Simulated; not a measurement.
# Electroresistance of Ru/BeO/Rh, part 2 of 6

Wanted: the change of resistance of Ru/BeO/Rh with the barrier's polarity. The lower electrode is Ru hcp(0001), the upper one Rh fcc(111); the barrier is BeO wurtzite(0001) (whole bilayers). In the first transport cell, after relaxation, the nearest pair of electrode and barrier is Ru–O at 2.15 Å, along the normal, at the lower face and Rh–Be at 2.47 Å, along the normal, at the upper one. All share a net of side 2.72 Å, which strains the lower electrode by +0.0 %, the upper one by +0.4 % and the barrier by +0.4 %, against typed lattice constants near PBE's. The first steps treat the bulk electrodes alone.

PBE DFT, plane waves, PAW files (the session's first sound run).

So far: The structure; The strained electrode, 2 atoms, electrode Ru hcp(0001).

### Step 3. The strained electrode, 3 atoms, electrode Rh fcc(111)

System of this step: Rh. It takes space group R-3m (No. 166, trigonal). The conventional cell has a = 2.720 Å, b = 2.720 Å, c = 6.614 Å, α = 90.00°, β = 90.00°, γ = 120.00°. Rh has 12 Rh at 2.71 to 2.72 Å nearest.

The electrode is held to the junction's net and relaxed along the normal; its spacing is used for the ideal lead layers.

Input file input.yaml:

```yaml
crystal:
  lattice:
    - [2.72, 0.0, 0.0]
    - [-1.36, 2.3555890983, 0.0]
    - [0.0, 0.0, 6.6135543378]
  atoms:
    - { symbol: Rh, position: [0.0, 0.0, 0.0] }
    - { symbol: Rh, position: [0.3333333333, 0.6666666667, 0.3333333333] }
    - { symbol: Rh, position: [0.6666666667, 0.3333333333, 0.6666666667] }
kpoints:
  mp_grid: { grid: [18, 18, 5] }
scf:
  occupations: { method: fermi_dirac, width: 0.1 }
  max_iter: 150
hamiltonian:
  xc: pbe
relax:
  f_tol: 0.01
  max_steps: 40
  cell: { fix: [a, b, angles] }
```

The run is started by

```console
> dft run input.yaml --threads 4 --pin off --max-ram 12288MiB --backend cpu --events-out ev --progress --plain --runs-dir out
```

Numbers of over 12 decimals in the logs are rounded to 6 here.

Output:

```text
[...]
Crystal: 3 atoms, lattice volume = 42.374 Å³
Basis set: ecut = 420 eV, 845 PW (Γ), exchange–correlation on 40×40×90 points (8 copies of the dense FFT grid, shifted against one another)
Bands: 31, of which v1, the nominal top of the filled ones, is band 26 counted from 1 (25 counted from 0)
Symmetry: 36 space group operations
[...]
k-points: 165 of 1620
[...]
SCF iter   1: F=—  HF=-19208.727359 eV  |F-HF|=—  |Δ(HF+E_count)|=         —  Δρ=2.84e-3  dr2=1.03e-3  ethr=1.77e-3  ⟨swp⟩=5.1  Hψ=17204  notcnv=0
[...]
SCF iter   6: F=-19208.730231 eV  HF=-19208.730231 eV  |F-HF|=1.24e-9  |Δ(HF+E_count)|=   2.46e-8  Δρ=3.73e-6  dr2=3.55e-9  ethr=1.04e-10  ⟨swp⟩=1.9  Hψ=15871  notcnv=0
SCF 1 converged in 6 iterations: F = -19208.730231 eV  dr2 = 3.55e-9
[...]
relax step   1: F+E_penalty+E_count = -19208.73023148 eV  Δ(F+E_penalty+E_count) = +0.000e0 eV  max|allowed force component| = 1.281e-27 eV/Å  Δτ_max = 0.0000 Å  P = -0.990 GPa  Ω = 42.374 Å³  fix = [a, b, alpha, beta, gamma]  reactions: a -1.886, b -1.886 GPa  (6 SCF iters, dr2 threshold 1.00e-7 eV, accepted)
Crystal: 3 atoms, lattice volume = 42.492 Å³
[...]
SCF iter   6: F=-19208.730237 eV  HF=-19208.730237 eV  |F-HF|=5.82e-11  |Δ(HF+E_count)|=  3.24e-10  Δρ=1.15e-6  dr2=1.83e-10  ethr=4.09e-12  ⟨swp⟩=1.0  Hψ=14981  notcnv=0
SCF 2 converged in 6 iterations: F = -19208.730237 eV  dr2 = 1.83e-10
relax step   2: F+E_penalty+E_count = -19208.73023712 eV  Δ(F+E_penalty+E_count) = -5.639e-6 eV  max|allowed force component| = 1.899e-27 eV/Å  Δτ_max = 0.0000 Å  P = -1.686 GPa  Ω = 42.492 Å³  energy of the carried Pulay correction = -7.941e-5 eV  fix = [a, b, alpha, beta, gamma]  reactions: a -2.247, b -2.247 GPa  (6 SCF iters, dr2 threshold 3.00e-7 eV, accepted)
Crystal: 3 atoms, lattice volume = 42.443 Å³
[...]
SCF iter   6: F=-19208.730356 eV  HF=-19208.730356 eV  |F-HF|=7.28e-12  |Δ(HF+E_count)|=  5.09e-11  Δρ=4.10e-7  dr2=2.36e-11  ethr=1.00e-12  ⟨swp⟩=1.0  Hψ=10890  notcnv=0
SCF 3 converged in 6 iterations: F = -19208.730356 eV  dr2 = 2.36e-11
relax step   3: F+E_penalty+E_count = -19208.73035581 eV  Δ(F+E_penalty+E_count) = -1.187e-4 eV  max|allowed force component| = 2.585e-27 eV/Å  Δτ_max = 0.0000 Å  P = -1.401 GPa  Ω = 42.443 Å³  energy of the carried Pulay correction = -4.665e-5 eV  fix = [a, b, alpha, beta, gamma]  reactions: a -2.099, b -2.099 GPa  (6 SCF iters, dr2 threshold 3.00e-7 eV, accepted)
[...]
SCF iter   8: F=-19208.730403 eV  HF=-19208.730403 eV  |F-HF|=3.64e-12  |Δ(HF+E_count)|=  3.64e-12  Δρ=7.97e-10  dr2=1.46e-16  ethr=1.00e-12  ⟨swp⟩=2.0  Hψ=14263  notcnv=0
SCF 4 converged in 8 iterations: F = -19208.730403 eV  dr2 = 1.46e-16
relax step   4: F+E_penalty+E_count = -19208.73040267 eV  Δ(F+E_penalty+E_count) = -4.686e-5 eV  max|allowed force component| = 2.944e-29 eV/Å  Δτ_max = 0.0000 Å  P = -1.401 GPa  Ω = 42.443 Å³  fix = [a, b, alpha, beta, gamma]  reactions: a -2.100, b -2.100 GPa  stress off target by 4.48e-3 GPa on what of the cell is left free  SCF on the basis re-selected at this cell (its energy is not comparable with the rows above)  (8 SCF iters)
[...]
SCF converged after 8 iterations
Free energy (F): -19208.730403 eV
[...]
Internal energy: -19208.587647 eV  (E = F + TS)
E sigma→0 (E₀):  -19208.659025 eV
Entropy (-TS):   -0.142756 eV (-47.585 meV/atom)
Fermi energy:    21.573732 eV
[...]
--- Stress (GPa, compression-positive) ---
       -2.099574      -0.000000      -0.000000
        0.000000      -2.099574       0.000000
       -0.000000       0.000000      -0.004478
  P = ⅓ Tr σ = -1.4012 GPa (-14.012 kbar)
--- Relaxed structure (3 steps of the walk, 3 accepted, 1 SCFs on fresh bases) ---
[...]
cell:  # Å, volume = 42.4433 Å³
    - [2.720000, 0, 0]
    - [-1.360000, 2.355589, 0]
    - [0, 0, 6.624308]
  atoms:
    - { symbol: Rh, position: [0, 0, 0] }
    - { symbol: Rh, position: [0.333333, 0.666667, 0.333333] }
    - { symbol: Rh, position: [0.666667, 0.333333, 0.666667] }
```

Elapsed: 9.1 s, on 4 threads of Intel Xeon Platinum 8488C (Sapphire Rapids), shared host; peak memory 0.49 GiB; 33 s of CPU time.

Step by step:

| step | energy less that of the first step (eV) | largest force component (eV/Å) | pressure (GPa) | volume (Å³) |
| --- | --- | --- | --- | --- |
| 1 | 0.0000 | 0.0000 | -0.99 | 42.37 |
| 2 | 0.0000 | 0.0000 | -1.69 | 42.49 |
| 3 | -0.0001 | 0.0000 | -1.40 | 42.44 |
| 4* | -0.0002 | 0.0000 | -1.40 | 42.44 |

Relaxation steps marked * repeat the geometry before them on a plane-wave basis chosen anew for their cell, so energy and pressure can jump there.

The run keeps the 36 symmetry operations that it works with, so distortions that break them were not tested.

| conventional cell, symmetrised | before | after | change |
| --- | --- | --- | --- |
| a (Å) | 2.720 | 2.720 | +0.0 % |
| b (Å) | 2.720 | 2.720 | +0.0 % |
| c (Å) | 6.614 | 6.624 | +0.2 % |
| volume (Å³/atom) | 14.12 | 14.15 | +0.2 % |

Final coordinates:

```xyz
3
Lattice="2.7200 0.0000 0.0000 -1.3600 2.3556 0.0000 0.0000 0.0000 6.6243" Properties=species:S:1:pos:R:3 pbc="T T T"
Rh    0.0000    0.0000    0.0000
Rh    0.0000    1.5704    2.2081
Rh    1.3600    0.7852    4.4162
```

Numbers from this step:

```
free energy  : -19208.7304 eV
Fermi energy : 21.57 eV
pressure     : -1.401 GPa
```

The cell grew by 0.2 % in volume.

### Step 4. Relaxing the interfaces, polarity O face on the lower electrode

System of this step: Ru/BeO/Rh. The cell holds 16 atoms: 4 Ru, 4 O, 4 Be and 4 Rh. Cell: a = 2.720 Å, b = 2.720 Å, c = 40.771 Å, α = 90.0°, β = 90.0°, γ = 120.0°. Vacuum lies along c.

The starting distances are typed guesses, too rough for a quantity that is exponential in distance. A short slab in vacuum serves: only the barrier and the layers next to it are taken over, and later cells can add or drop layers in the barrier's middle. The dipole correction removes the field that unlike faces would set up across the vacuum.

Input file input.yaml:

```yaml
crystal:
  lattice:
    - [2.72, 0.0, 0.0]
    - [-1.36, 2.3555890983, 0.0]
    - [0.0, 0.0, 40.7713084338]
  atoms:
    - { symbol: Ru, position: [0.0, 0.0, 0.1962164156] }
    - { symbol: Ru, position: [0.33333333, 0.66666667, 0.248826942] }
    - { symbol: Ru, position: [0.0, 0.0, 0.3014374685] }
    - { symbol: Ru, position: [0.33333333, 0.66666667, 0.3540479949] }
    - { symbol: O, position: [0.33333333, 0.66666667, 0.4072716976] }
    - { symbol: Be, position: [0.66666667, 0.33333333, 0.4205114509] }
    - { symbol: O, position: [0.66666667, 0.33333333, 0.4610918331] }
    - { symbol: Be, position: [0.33333333, 0.66666667, 0.4743315864] }
    - { symbol: O, position: [0.33333333, 0.66666667, 0.5149119686] }
    - { symbol: Be, position: [0.66666667, 0.33333333, 0.5281517219] }
    - { symbol: O, position: [0.66666667, 0.33333333, 0.568732104] }
    - { symbol: Be, position: [0.33333333, 0.66666667, 0.5819718574] }
    - { symbol: Rh, position: [0.33333333, 0.66666667, 0.6415725936] }
    - { symbol: Rh, position: [0.66666667, 0.33333333, 0.6956429239] }
    - { symbol: Rh, position: [0.0, 0.0, 0.7497132541] }
    - { symbol: Rh, position: [0.33333333, 0.66666667, 0.8037835844] }
kpoints:
  mp_grid: { grid: [12, 12, 1] }
scf:
  occupations: { method: fermi_dirac, width: 0.1 }
  max_iter: 150
hamiltonian:
  xc: pbe
efield:
  axis: 3
  dipole_correction: true
relax:
  f_tol: 0.04
  max_steps: 90
output:
  forces: true
```

Output:

```text
[...]
Crystal: 16 atoms, lattice volume = 261.230 Å³
Basis set: ecut = 420 eV, 5159 PW (Γ), exchange–correlation on 40×40×576 points (8 copies of the dense FFT grid, shifted against one another)
Bands: 99, of which v1, the nominal top of the filled ones, is band 82 counted from 1 (81 counted from 0)
Symmetry: 6 space group operations
[...]
k-points: 19 of 144 (time reversal used)
[...]
SCF iter   1: F=—  HF=-51776.569261 eV  |F-HF|=—  |Δ(HF+E_count)|=         —  Δρ=5.21e-2  dr2=5.65e2  ethr=1.77e-3  p=-0.047 e·Å  D=-3.23e-2 V/Å  ΔV_dip=1.32 eV  dr2_dipole=7.50e2  V_vac-E_F(+/−)=5.56/4.23 eV  ⟨swp⟩=7.8  Hψ=8403  notcnv=0  defer=21
efield: sawtooth ramp at fractional position 0.9500 (placed from the atoms, in the widest stretch of the axis that holds none; the zero of the levels goes with the place), width 0.1000; the density the first Hamiltonian is built on has a dipole p = -0.047 e·Å; the dipole correction subtracts the counter field D = -3.23e-2 V/Å, which shifts the + side's vacuum level by +1.32 eV against the − side's; the planar-averaged density in the ramp window peaks in size at 2.2e-4 e/Å³
[...]
SCF iter   2: F=—  HF=-51775.271235 eV  |F-HF|=—  |Δ(HF+E_count)|=    1.30e0  Δρ=1.14e-2  dr2=8.66e-1  ethr=1.77e-3  p=-0.010 e·Å  D=-6.75e-3 V/Å  ΔV_dip=0.28 eV  dr2_dipole=8.68e-2  V_vac-E_F(+/−)=5.12/4.84 eV  ⟨swp⟩=2.7  Hψ=2324  notcnv=1  defer=41
[...]
SCF iter   7: F=-51775.305360 eV  HF=-51775.305360 eV  |F-HF|=1.77e-7  |Δ(HF+E_count)|=   1.30e-5  Δρ=3.24e-5  dr2=4.41e-6  ethr=2.44e-8  p=-0.006 e·Å  D=-4.33e-3 V/Å  ΔV_dip=0.18 eV  dr2_dipole=4.45e-7  V_vac-E_F(+/−)=5.18/5.00 eV  ⟨swp⟩=4.7  Hψ=6414  notcnv=0
SCF 1 converged in 7 iterations: F = -51775.305360 eV  dr2 = 4.41e-6
[...]
relax step   1: F+E_penalty+E_count = -51775.30536010 eV  Δ(F+E_penalty+E_count) = +0.000e0 eV  max|allowed force component| = 7.723e-1 eV/Å  Δτ_max = 0.0000 Å  (7 SCF iters, dr2 threshold 4.00e-5 eV, accepted)
[...]
SCF iter   1: F=—  HF=-51775.491421 eV  |F-HF|=—  |Δ(HF+E_count)|=         —  Δρ=1.58e-2  dr2=4.50e0  ethr=2.82e-3  p=-0.006 e·Å  D=-4.33e-3 V/Å  ΔV_dip=0.18 eV  dr2_dipole=3.24e-1  V_vac-E_F(+/−)=5.15/4.98 eV  ⟨swp⟩=1.0  Hψ=6608  notcnv=0  defer=30
efield: sawtooth ramp at fractional position 0.9500 (handed on by an earlier solve), width 0.1000; the density the first Hamiltonian is built on has a dipole p = -0.006 e·Å; the dipole correction subtracts the counter field D = -4.33e-3 V/Å, which shifts the + side's vacuum level by +0.18 eV against the − side's; the planar-averaged density in the ramp window peaks in size at 6.3e-6 e/Å³
[...]
SCF iter   2: F=—  HF=-51775.418612 eV  |F-HF|=—  |Δ(HF+E_count)|=   7.28e-2  Δρ=6.25e-3  dr2=2.39e-1  ethr=2.75e-3  p=-0.008 e·Å  D=-5.84e-3 V/Å  ΔV_dip=0.24 eV  dr2_dipole=7.57e-5  V_vac-E_F(+/−)=5.19/4.95 eV  ⟨swp⟩=2.1  Hψ=2113  notcnv=0  defer=31
[...]
SCF iter   7: F=-51775.381605 eV  HF=-51775.381616 eV  |F-HF|=1.07e-5  |Δ(HF+E_count)|=   1.03e-5  Δρ=3.37e-5  dr2=7.98e-6  ethr=2.27e-8  p=-0.008 e·Å  D=-5.44e-3 V/Å  ΔV_dip=0.22 eV  dr2_dipole=6.10e-6  V_vac-E_F(+/−)=5.15/4.93 eV  ⟨swp⟩=3.5  Hψ=7578  notcnv=0
SCF 2 converged in 7 iterations: F = -51775.381605 eV  dr2 = 7.98e-6
relax step   2: F+E_penalty+E_count = -51775.38160525 eV  Δ(F+E_penalty+E_count) = -7.625e-2 eV  max|allowed force component| = 5.304e-1 eV/Å  Δτ_max = 0.1940 Å  (7 SCF iters, dr2 threshold 3.73e-5 eV, accepted)
SCF iter   1: F=—  HF=-51775.405231 eV  |F-HF|=—  |Δ(HF+E_count)|=         —  Δρ=3.43e-3  dr2=1.21e-1  ethr=1.23e-3  p=-0.008 e·Å  D=-5.44e-3 V/Å  ΔV_dip=0.22 eV  dr2_dipole=1.39e-2  V_vac-E_F(+/−)=5.16/4.93 eV  ⟨swp⟩=3.1  Hψ=2850  notcnv=0  defer=42
[...]
SCF iter   6: F=-51775.402054 eV  HF=-51775.402055 eV  |F-HF|=1.23e-6  |Δ(HF+E_count)|=   7.33e-7  Δρ=1.86e-5  dr2=1.37e-6  ethr=1.07e-8  p=-0.008 e·Å  D=-5.20e-3 V/Å  ΔV_dip=0.21 eV  dr2_dipole=6.01e-7  V_vac-E_F(+/−)=5.16/4.95 eV  ⟨swp⟩=5.0  Hψ=6550  notcnv=0
SCF 3 converged in 6 iterations: F = -51775.402054 eV  dr2 = 1.37e-6
relax step   3: F+E_penalty+E_count = -51775.40205364 eV  Δ(F+E_penalty+E_count) = -2.045e-2 eV  max|allowed force component| = 2.170e-1 eV/Å  Δτ_max = 0.0325 Å  (6 SCF iters, dr2 threshold 1.76e-5 eV, accepted)
[...]
relax step   4: F+E_penalty+E_count = -51775.40892841 eV  Δ(F+E_penalty+E_count) = -6.875e-3 eV  max|allowed force component| = 3.406e-2 eV/Å  Δτ_max = 0.0137 Å  (5 SCF iters, dr2 threshold 7.88e-6 eV, accepted)
[...]
SCF iter   4: F=-51775.408934 eV  HF=-51775.408934 eV  |F-HF|=3.84e-8  |Δ(HF+E_count)|=   2.19e-7  Δρ=2.36e-6  dr2=4.44e-8  ethr=6.10e-11  p=-0.008 e·Å  D=-5.23e-3 V/Å  ΔV_dip=0.21 eV  dr2_dipole=1.56e-8  V_vac-E_F(+/−)=5.16/4.95 eV  ⟨swp⟩=4.1  Hψ=8389  notcnv=0
SCF 5 converged in 4 iterations: F = -51775.408934 eV  dr2 = 4.44e-8
relax step   5: F+E_penalty+E_count = -51775.40893393 eV  Δ(F+E_penalty+E_count) = -5.518e-6 eV  max|allowed force component| = 3.371e-2 eV/Å  Δτ_max = 0.0000 Å  (4 SCF iters, accepted)
SCF converged after 4 iterations
Free energy (F): -51775.408934 eV
[...]
Internal energy: -51775.039048 eV  (E = F + TS)
E sigma→0 (E₀):  -51775.223991 eV
Entropy (-TS):   -0.369886 eV (-23.118 meV/atom)
Fermi energy:    9.627931 eV
Dipole field:    D = -0.005375 V/Å  (p = -0.007759 e·Å, saw-weighted, corrected)
Work function:   Φ+ = 5.1677 eV   Φ− = 4.9486 eV
Levels:          The Fermi level and band energies are counted from a zero that moves with the ramp; work functions are not
[...]
--- Forces (eV/Å), atoms counted from 1 ---
  atom   1  Ru    -0.00000000    -0.00000000     0.00320547
  atom   2  Ru     0.00000000    -0.00000000    -0.01133577
  atom   3  Ru    -0.00000000     0.00000000     0.00660406
  atom   4  Ru     0.00000000    -0.00000000     0.03166500
  atom   5  O      0.00000000     0.00000000    -0.01738632
  atom   6  Be     0.00000000     0.00000000    -0.02563193
  atom   7  O      0.00000000    -0.00000000    -0.02268087
  atom   8  Be     0.00000000    -0.00000000     0.03233675
  atom   9  O      0.00000000     0.00000000    -0.01210075
  atom  10  Be     0.00000000     0.00000000     0.00692744
  atom  11  O     -0.00000000    -0.00000000    -0.01491908
  atom  12  Be     0.00000000    -0.00000000    -0.01138261
  atom  13  Rh    -0.00000000    -0.00000000     0.03371239
  atom  14  Rh    -0.00000000     0.00000000     0.00582943
  atom  15  Rh    -0.00000000     0.00000000    -0.00721771
  atom  16  Rh     0.00000000     0.00000000     0.00246256
  max |Σ_I F_I| component: 8.81e-5 eV/Å
--- Relaxed structure (5 steps of the walk, 5 accepted, 0 SCFs on fresh bases) ---
  F+E_penalty+E_count = -51775.40893393 eV   max|allowed force component| = 3.371e-2 eV/Å
  atoms:
    - { symbol: Ru, position: [1.156482320764457e-17, -4.8572257327350605e-17, 0.200067] }
    - { symbol: Ru, position: [0.333333, 0.666667, 0.251111] }
    - { symbol: Ru, position: [1.156482320764457e-17, -4.8572257327350605e-17, 0.304055] }
    - { symbol: Ru, position: [0.333333, 0.666667, 0.354490] }
    - { symbol: O, position: [0.333333, 0.666667, 0.407159] }
    - { symbol: Be, position: [0.666667, 0.333333, 0.418910] }
    - { symbol: O, position: [0.666667, 0.333333, 0.460476] }
    - { symbol: Be, position: [0.333333, 0.666667, 0.473011] }
    - { symbol: O, position: [0.333333, 0.666667, 0.514376] }
    - { symbol: Be, position: [0.666667, 0.333333, 0.526938] }
    - { symbol: O, position: [0.666667, 0.333333, 0.568428] }
    - { symbol: Be, position: [0.333333, 0.666667, 0.580952] }
    - { symbol: Rh, position: [0.333333, 0.666667, 0.641434] }
    - { symbol: Rh, position: [0.666667, 0.333333, 0.695421] }
    - { symbol: Rh, position: [1.156482320764457e-17, -4.8572257327350605e-17, 0.749158] }
    - { symbol: Rh, position: [0.333333, 0.666667, 0.802232] }
```

Run time: 43 s. Hardware: 4 threads; peak memory 1.1 GiB; 2.8 min of CPU time.

This run has no spin polarisation, although Rh and Ru can carry a moment.

Step by step:

| step | energy less that of the first step (eV) | largest force component (eV/Å) |
| --- | --- | --- |
| 1 | 0.0000 | 0.7723 |
| 2 | -0.0762 | 0.5304 |
| 3 | -0.0967 | 0.2170 |
| 4 | -0.1036 | 0.0341 |
| 5 | -0.1036 | 0.0337 |

Forces are held to the 6 operations that the run works with; a distortion that breaks them can't arise in this run.

The atoms that moved most (Å):

| atom | dx | dy | dz | length |
| --- | --- | --- | --- | --- |
| Ru1 | 0.000 | 0.000 | 0.157 | 0.157 |
| Ru3 | 0.000 | 0.000 | 0.107 | 0.107 |
| Ru2 | 0.000 | 0.000 | 0.093 | 0.093 |
| Be6 | 0.000 | 0.000 | -0.065 | 0.065 |
| Rh16 | 0.000 | 0.000 | -0.063 | 0.063 |
| Be8 | 0.000 | 0.000 | -0.054 | 0.054 |
| Be10 | 0.000 | 0.000 | -0.050 | 0.050 |
| Be12 | 0.000 | 0.000 | -0.042 | 0.042 |

Numbers from this step:

```
free energy               : -51775.4089 eV
Fermi energy              : 9.628 eV
work function, upper face : 5.168 eV
work function, lower face : 4.949 eV
dipole moment             : -0.007759 e·Å
dipole field              : -0.005375 V/Å
```

The largest force component on a free atom ends at 0.034 eV/Å. The work functions of the outer faces are 4.95 and 5.17 eV.

(Part 2 of 6 ends here.)

[Logs are printed without paths, hosts, clocks, repeated set-up lines and the standing remarks that a program may print on its own settings, such as how far it seeks lower states.]

[Hosts, paths, dates, database ids (printed as entryN), source tags and the programs' standing remarks are cut or masked in the printed files.]
